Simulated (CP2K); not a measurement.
**Core excitations of chlorine monofluoride**

Aim: the absorption lines of gas-phase chlorine monofluoride (Cl L₂,₃ and F K edges), atom by atom, and how they depend on functional, basis and the core-level correction.

Main program and level: CP2K 2026.2; linear-response TDDFT with core-valence separation, all-electron GAPW.

Report form: the programs' logs are mostly left out.

## Step 1: Set-up

Bond lengths: F1–Cl2 1.629 Å.

## Step 2: Relaxing the start structure

The start structure is a rough guess, built from the bonding pattern.

The input, run.inp:

```
&GLOBAL
  PROJECT mol
  RUN_TYPE GEO_OPT
  PRINT_LEVEL LOW
  PREFERRED_DIAG_LIBRARY SCALAPACK
&END GLOBAL
&MOTION
  &GEO_OPT
    OPTIMIZER BFGS
    MAX_ITER 60
    MAX_FORCE 6.0E-4
    MAX_DR 6.0E-3
    RMS_DR 3.0E-3
  &END GEO_OPT
&END MOTION
&FORCE_EVAL
  &DFT
    BASIS_SET_FILE_NAME BASIS_MOLOPT_UZH
    POTENTIAL_FILE_NAME POTENTIAL_UZH
    CHARGE 0
    &MGRID
      CUTOFF 320
      REL_CUTOFF 40
    &END MGRID
    &SCF
      EPS_SCF 1.0E-6
      MAX_SCF 60
    &END SCF
    &XC
      &XC_FUNCTIONAL PBE
      &END XC_FUNCTIONAL
    &END XC
  &END DFT
  &SUBSYS
    &CELL
      ABC 9 9 9
      PERIODIC XYZ
    &END CELL
    &TOPOLOGY
      &CENTER_COORDINATES
      &END CENTER_COORDINATES
    &END TOPOLOGY
    &COORD
      F     0.814300    0.000000    0.000000
      Cl   -0.814300    0.000000    0.000000
    &END COORD
    &KIND F
      BASIS_SET TZV2P-MOLOPT-PBE-GTH-q7
      POTENTIAL GTH-PBE-q7
    &END KIND
    &KIND Cl
      BASIS_SET TZV2P-MOLOPT-PBE-GTH-q7
      POTENTIAL GTH-PBE-q7
    &END KIND
  &END SUBSYS
&END FORCE_EVAL
```

Command:

```bash
$ OMP_NUM_THREADS=2 cp2k.psmp -i run.inp -o run.out
```

Wall time 19 s (2 threads of Arm Neoverse V1, shared host); peak memory 0.5 GiB.

The optimisation converged. Bond lengths (Å): F1–Cl2 1.654.

## Step 3: Cl L₂,₃ edge, PBEh(45%), aug-pc-2

One atom of each bonding pattern is excited: Cl2 (bonded to F).

The input, run.inp:

```
&GLOBAL
  PROJECT mol
  RUN_TYPE ENERGY
  PRINT_LEVEL LOW
  PREFERRED_DIAG_LIBRARY SCALAPACK
&END GLOBAL
&FORCE_EVAL
  &DFT
    BASIS_SET_FILE_NAME EMSL_BASIS_SETS
    POTENTIAL_FILE_NAME POTENTIAL
    AUTO_BASIS RI_XAS MEDIUM
    CHARGE 0
    &MGRID
      CUTOFF 300
      REL_CUTOFF 50
      NGRIDS 5
    &END MGRID
    &QS
      METHOD GAPW
    &END QS
    &POISSON
      PERIODIC NONE
      PSOLVER WAVELET
    &END POISSON
    &SCF
      SCF_GUESS ATOMIC
      EPS_SCF 1.0E-07
      MAX_SCF 60
    &END SCF
    &RELATIVISTIC
      METHOD ZORA
      ZORA_TYPE MP
      TRANSFORMATION ATOM
    &END RELATIVISTIC
    &XC
      &XC_FUNCTIONAL
        &HYB_GGA_XC_PBEH
          _BETA 0.45
        &END HYB_GGA_XC_PBEH
      &END XC_FUNCTIONAL
      &HF
        FRACTION 0.45
        &MEMORY
          MAX_MEMORY 3000
        &END MEMORY
      &END HF
    &END XC
    &XAS_TDP
      &DONOR_STATES
        DEFINE_EXCITED BY_INDEX
        ATOM_LIST 2
        STATE_TYPES 2p
        N_SEARCH 6
        LOCALIZE
      &END DONOR_STATES
      TAMM_DANCOFF T
      N_EXCITED 16
      EXCITATIONS RCS_SINGLET
      EXCITATIONS RCS_TRIPLET
      SOC
      GRID Cl 150 200
      &KERNEL
        RI_REGION 3
        &XC_FUNCTIONAL
          &HYB_GGA_XC_PBEH
            _BETA 0.45
          &END HYB_GGA_XC_PBEH
        &END XC_FUNCTIONAL
        &EXACT_EXCHANGE
          FRACTION 0.45
        &END EXACT_EXCHANGE
      &END KERNEL
    &END XAS_TDP
    &LOCALIZE
    &END LOCALIZE
  &END DFT
  &SUBSYS
    &CELL
      ABC 10 10 10
      PERIODIC NONE
    &END CELL
    &TOPOLOGY
      &CENTER_COORDINATES
      &END CENTER_COORDINATES
    &END TOPOLOGY
    &COORD
      F     0.827184   -0.000000   -0.000000
      Cl   -0.827184    0.000000    0.000000
    &END COORD
    &KIND F
      BASIS_SET aug-pc-2
      POTENTIAL ALL
    &END KIND
    &KIND Cl
      BASIS_SET aug-pc-2
      POTENTIAL ALL
    &END KIND
  &END SUBSYS
&END FORCE_EVAL
```

Elapsed: 27 s, on 2 threads; peak memory 1.1 GiB; 46 s of CPU time.

96 basis functions. The leading line of an atom is its first one with 35 % of the strongest within 2.5 eV of its lowest line over the strength cut. The first lines with a strength over 0.0003, states within 0.01 eV together:

| atom | energy (eV) | states | strength, one atom |
| --- | --- | --- | --- |
| Cl2 (bonded to F) | 196.04 | 2 | 0.0060 |
|  | 197.55 | 2 | 0.0047 |
|  | 198.54 | 1 | 0.0004 |
|  | 204.04 | 2 | 0.0021 |
|  | 204.25 | 2 | 0.0021 |
|  | 204.30 | 1 | 0.0039 |
|  | 205.51 | 1 | 0.0003 |

Broadened with Gaussians of full width 0.5 eV, alike atoms added (oscillator strength per eV; rows of zeros left out):

| E (eV) | sum |
| --- | --- |
| 195.75 | 0.005 |
| 196.00 | 0.011 |
| 196.25 | 0.007 |
| 196.50 | 0.001 |
| 197.25 | 0.003 |
| 197.50 | 0.009 |
| 197.75 | 0.006 |
| 198.00 | 0.001 |
| 198.50 | 0.001 |
| 203.75 | 0.002 |
| 204.00 | 0.009 |
| 204.25 | 0.014 |
| 204.50 | 0.007 |
| 204.75 | 0.001 |
| 205.00 | 0.001 |
| 205.25 | 0.002 |
| 205.50 | 0.005 |
| 205.75 | 0.011 |
| 206.00 | 0.007 |
| 206.25 | 0.004 |
| 206.50 | 0.018 |
| 206.75 | 0.048 |
| 207.00 | 0.059 |
| 207.25 | 0.033 |
| 207.50 | 0.007 |
| 207.75 | 0.001 |
| 208.00 | 0.003 |
| 208.25 | 0.021 |
| 208.50 | 0.058 |
| 208.75 | 0.080 |
| 209.00 | 0.043 |
| 209.25 | 0.007 |
| 209.50 | 0.001 |
| 209.75 | 0.004 |

## Step 4: GW2X correction, Cl L₂,₃ edge

Changed: GW2X switched on. The orbitals of the earlier run with this functional and basis are copied in, so most of the SCF is skipped.

run.inp: that of step 3 with these lines changed.

```diff
@@ -25,3 +25,3 @@
     &SCF
-      SCF_GUESS ATOMIC
+      SCF_GUESS RESTART
       EPS_SCF 1.0E-07
@@ -72,2 +72,4 @@
       &END KERNEL
+      &GW2X
+      &END GW2X
     &END XAS_TDP
```

It took 16 s on 2 threads; peak memory 1.1 GiB; 27 s of CPU time.

The closing ENERGY line (-560.987 Ha) differs from the SCF total energy (-561.899 Ha); it is printed after the GW2X step and isn't used here.

The lowest line over the strength cut lies at 199.60 eV, against 196.04 eV (PBEh(45%), aug-pc-2).

Core ionisation energies at this level: Cl2 209.18/209.42/210.77 eV; the 2p½ level lies 1.47 eV above the 2p3/2 pair.

## Step 5: F K edge, PBEh(45%), aug-pc-2

One atom of each bonding pattern is excited: F1 (bonded to Cl).

run.inp: that of step 4 with these lines changed.

```diff
@@ -25,3 +25,3 @@
     &SCF
-      SCF_GUESS RESTART
+      SCF_GUESS ATOMIC
       EPS_SCF 1.0E-07
@@ -29,7 +29,2 @@
     &END SCF
-    &RELATIVISTIC
-      METHOD ZORA
-      ZORA_TYPE MP
-      TRANSFORMATION ATOM
-    &END RELATIVISTIC
     &XC
@@ -50,4 +45,4 @@
         DEFINE_EXCITED BY_INDEX
-        ATOM_LIST 2
-        STATE_TYPES 2p
+        ATOM_LIST 1
+        STATE_TYPES 1s
         N_SEARCH 6
@@ -56,7 +51,4 @@
       TAMM_DANCOFF T
-      N_EXCITED 16
-      EXCITATIONS RCS_SINGLET
-      EXCITATIONS RCS_TRIPLET
-      SOC
-      GRID Cl 150 200
+      N_EXCITED 30
+      GRID F 150 200
       &KERNEL
@@ -72,4 +64,2 @@
       &END KERNEL
-      &GW2X
-      &END GW2X
     &END XAS_TDP
```

Run time: 24 s. Hardware: 2 threads; peak memory 1.2 GiB.

96 basis functions. The leading line of an atom is its first one with 35 % of the strongest within 2.5 eV of its lowest line over the strength cut. The first lines with a strength over 0.0015, states within 0.01 eV together:

| atom | energy (eV) | states | strength, one atom |
| --- | --- | --- | --- |
| F1 (bonded to Cl) | 677.06 | 1 | 0.0509 |
|  | 685.43 | 1 | 0.0030 |
|  | 686.47 | 2 | 0.0038 |
|  | 687.61 | 2 | 0.0128 |
|  | 690.72 | 1 | 0.0037 |
|  | 690.79 | 2 | 0.0097 |
|  | 692.34 | 1 | 0.0019 |

On this uncorrected scale the thresholds (GW2X ionisation energy less its shift, from the run below) lie at F1 686.8 eV; lines above them are discretised continuum.

Broadened with Gaussians of full width 0.5 eV, alike atoms added (oscillator strength per eV; rows of zeros left out):

| E (eV) | sum |
| --- | --- |
| 676.50 | 0.003 |
| 676.75 | 0.034 |
| 677.00 | 0.092 |
| 677.25 | 0.063 |
| 677.50 | 0.011 |
| 685.00 | 0.001 |
| 685.25 | 0.004 |
| 685.50 | 0.005 |
| 685.75 | 0.002 |
| 686.00 | 0.001 |
| 686.25 | 0.005 |
| 686.50 | 0.008 |
| 686.75 | 0.004 |
| 687.00 | 0.001 |
| 687.25 | 0.006 |
| 687.50 | 0.021 |
| 687.75 | 0.019 |
| 688.00 | 0.005 |
| 690.25 | 0.001 |
| 690.50 | 0.012 |
| 690.75 | 0.025 |
| 691.00 | 0.014 |

## Step 6: GW2X correction, F K edge

Changed: GW2X switched on. The orbitals of the earlier run with this functional and basis are copied in, so most of the SCF is skipped.

run.inp: that of step 5 with these lines changed.

```diff
@@ -25,3 +25,3 @@
     &SCF
-      SCF_GUESS ATOMIC
+      SCF_GUESS RESTART
       EPS_SCF 1.0E-07
@@ -64,2 +64,4 @@
       &END KERNEL
+      &GW2X
+      &END GW2X
     &END XAS_TDP
```

It took 13 s on 2 threads; peak memory 1.2 GiB.

The closing ENERGY line (-558.894 Ha) differs from the SCF total energy (-559.803 Ha); it is printed after the GW2X step and isn't used here.

Against PBEh(45%) in aug-pc-2, the leading line moves by +4.80 eV, to 681.86 eV.

| atom | GW2X shift (eV) | core ionisation energy (eV) | leading line (eV) | term value (eV) |
| --- | --- | --- | --- | --- |
| F1 | 4.80 | 691.56 | 681.86 | 9.70 |

## Step 7: Another functional, Cl L₂,₃ edge

Changed: functional from PBEh(45%) to BHandHLYP.

run.inp: that of step 3 with these lines changed.

```diff
@@ -36,8 +36,7 @@
       &XC_FUNCTIONAL
-        &HYB_GGA_XC_PBEH
-          _BETA 0.45
-        &END HYB_GGA_XC_PBEH
+        &HYB_GGA_XC_BHANDHLYP
+        &END HYB_GGA_XC_BHANDHLYP
       &END XC_FUNCTIONAL
       &HF
-        FRACTION 0.45
+        FRACTION 0.5
         &MEMORY
@@ -64,8 +63,7 @@
         &XC_FUNCTIONAL
-          &HYB_GGA_XC_PBEH
-            _BETA 0.45
-          &END HYB_GGA_XC_PBEH
+          &HYB_GGA_XC_BHANDHLYP
+          &END HYB_GGA_XC_BHANDHLYP
         &END XC_FUNCTIONAL
         &EXACT_EXCHANGE
-          FRACTION 0.45
+          FRACTION 0.5
         &END EXACT_EXCHANGE
```

It took 27 s on 2 threads; peak memory 1.1 GiB; 45 s of CPU time.

The lowest line over the strength cut lies at 197.14 eV, against 196.04 eV (PBEh(45%), aug-pc-2).

## Step 8: GW2X on another functional, Cl L₂,₃ edge

Changed: functional from PBEh(45%) to BHandHLYP and GW2X switched on. The orbitals of the earlier run with this functional and basis are copied in, so most of the SCF is skipped.

run.inp: that of step 3 with these lines changed.

```diff
@@ -25,3 +25,3 @@
     &SCF
-      SCF_GUESS ATOMIC
+      SCF_GUESS RESTART
       EPS_SCF 1.0E-07
@@ -36,8 +36,7 @@
       &XC_FUNCTIONAL
-        &HYB_GGA_XC_PBEH
-          _BETA 0.45
-        &END HYB_GGA_XC_PBEH
+        &HYB_GGA_XC_BHANDHLYP
+        &END HYB_GGA_XC_BHANDHLYP
       &END XC_FUNCTIONAL
       &HF
-        FRACTION 0.45
+        FRACTION 0.5
         &MEMORY
@@ -64,10 +63,11 @@
         &XC_FUNCTIONAL
-          &HYB_GGA_XC_PBEH
-            _BETA 0.45
-          &END HYB_GGA_XC_PBEH
+          &HYB_GGA_XC_BHANDHLYP
+          &END HYB_GGA_XC_BHANDHLYP
         &END XC_FUNCTIONAL
         &EXACT_EXCHANGE
-          FRACTION 0.45
+          FRACTION 0.5
         &END EXACT_EXCHANGE
       &END KERNEL
+      &GW2X
+      &END GW2X
     &END XAS_TDP
```

The job ended after 16 s (2 threads; peak memory 1.1 GiB; 27 s of CPU time).

The closing ENERGY line (-560.986 Ha) differs from the SCF total energy (-562.080 Ha); it is printed after the GW2X step and isn't used here.

The lowest line over the strength cut lies at 199.12 eV, against 196.04 eV (PBEh(45%), aug-pc-2).

Core ionisation energies at this level: Cl2 209.18/209.40/210.81 eV; the 2p½ level lies 1.51 eV above the 2p3/2 pair.

## Step 9: Another functional, F K edge

Changed: functional from PBEh(45%) to PBEh(60%).

run.inp: that of step 5 with these lines changed.

```diff
@@ -32,3 +32,3 @@
         &HYB_GGA_XC_PBEH
-          _BETA 0.45
+          _BETA 0.60
         &END HYB_GGA_XC_PBEH
@@ -36,3 +36,3 @@
       &HF
-        FRACTION 0.45
+        FRACTION 0.6
         &MEMORY
@@ -57,3 +57,3 @@
           &HYB_GGA_XC_PBEH
-            _BETA 0.45
+            _BETA 0.60
           &END HYB_GGA_XC_PBEH
@@ -61,3 +61,3 @@
         &EXACT_EXCHANGE
-          FRACTION 0.45
+          FRACTION 0.6
         &END EXACT_EXCHANGE
```

Run time: 24 s. Hardware: 2 threads; peak memory 1.2 GiB; 39 s of CPU time.

Against PBEh(45%) in aug-pc-2, the leading line moves by +6.28 eV, to 683.34 eV; the strength of F1's goes from 0.0509 to 0.0566. The next line of F1 over the strength cut lies 9.70 eV higher, against 8.37.

## Step 10: Another functional, Cl L₂,₃ edge

Changed: functional from PBEh(45%) to PBE.

run.inp: that of step 3 with these lines changed.

```diff
@@ -36,12 +36,5 @@
       &XC_FUNCTIONAL
-        &HYB_GGA_XC_PBEH
-          _BETA 0.45
-        &END HYB_GGA_XC_PBEH
+        &PBE
+        &END PBE
       &END XC_FUNCTIONAL
-      &HF
-        FRACTION 0.45
-        &MEMORY
-          MAX_MEMORY 3000
-        &END MEMORY
-      &END HF
     &END XC
@@ -64,9 +57,5 @@
         &XC_FUNCTIONAL
-          &HYB_GGA_XC_PBEH
-            _BETA 0.45
-          &END HYB_GGA_XC_PBEH
+          &PBE
+          &END PBE
         &END XC_FUNCTIONAL
-        &EXACT_EXCHANGE
-          FRACTION 0.45
-        &END EXACT_EXCHANGE
       &END KERNEL
```

Run time: 18 s. Hardware: 2 threads; peak memory 0.89 GiB; 31 s of CPU time.

The lowest line over the strength cut lies at 187.49 eV, against 196.04 eV (PBEh(45%), aug-pc-2).

## Step 11: The Cl L₂,₃ edge level by level

| level | exact exchange (%) | Cl2 (eV) |
| --- | --- | --- |
| PBE | 0 | 187.6 |
| PBEh(45%) | 45 | 196.0 |
| BHandHLYP | 50 | 197.1 |
| PBEh(45%) + GW2X | 45 | 199.6 |
| BHandHLYP + GW2X | 50 | 199.1 |

First maxima of the broadened partial spectra.

## Step 12: The F K edge level by level

| level | exact exchange (%) | F1 (eV) |
| --- | --- | --- |
| PBEh(45%) | 45 | 677.06 |
| PBEh(60%) | 60 | 683.34 |
| PBEh(45%) + GW2X | 45 | 681.86 |

Leading lines.

## Step 13: Summary of results

| Property | Result |
| --- | --- |
| F 1s ionisation energy, PBEh(45%) + GW2X | F1 691.56 eV |
| Cl L₂,₃ edge, leading lines, PBEh(45%) + GW2X | Cl2 199.60 eV |
| F K edge, leading lines, PBEh(45%) + GW2X | F1 681.86 eV |

**Reading.** At the F K edge the leading line of F1 moves from 677.1 eV (PBEh(45%)) to 683.3 eV (PBEh(60%)); with GW2X it lies at 681.9 eV (PBEh(45%)). Lines are vertical, at one geometry, with no vibrational structure. GW2X ionisation energies and lines can be off by 1 to 2 eV either way, and a good line position may hide errors that cancel. Rydberg lines, and the discretised continuum above threshold, depend on the basis and the box.

[Logs are printed without paths, hosts, clocks, repeated set-up lines and the standing remarks that a program may print on its own settings, such as how far it seeks lower states.]

[Hosts, paths, dates, database ids (printed as entryN), source tags and the programs' standing remarks are cut or masked in the printed files.]
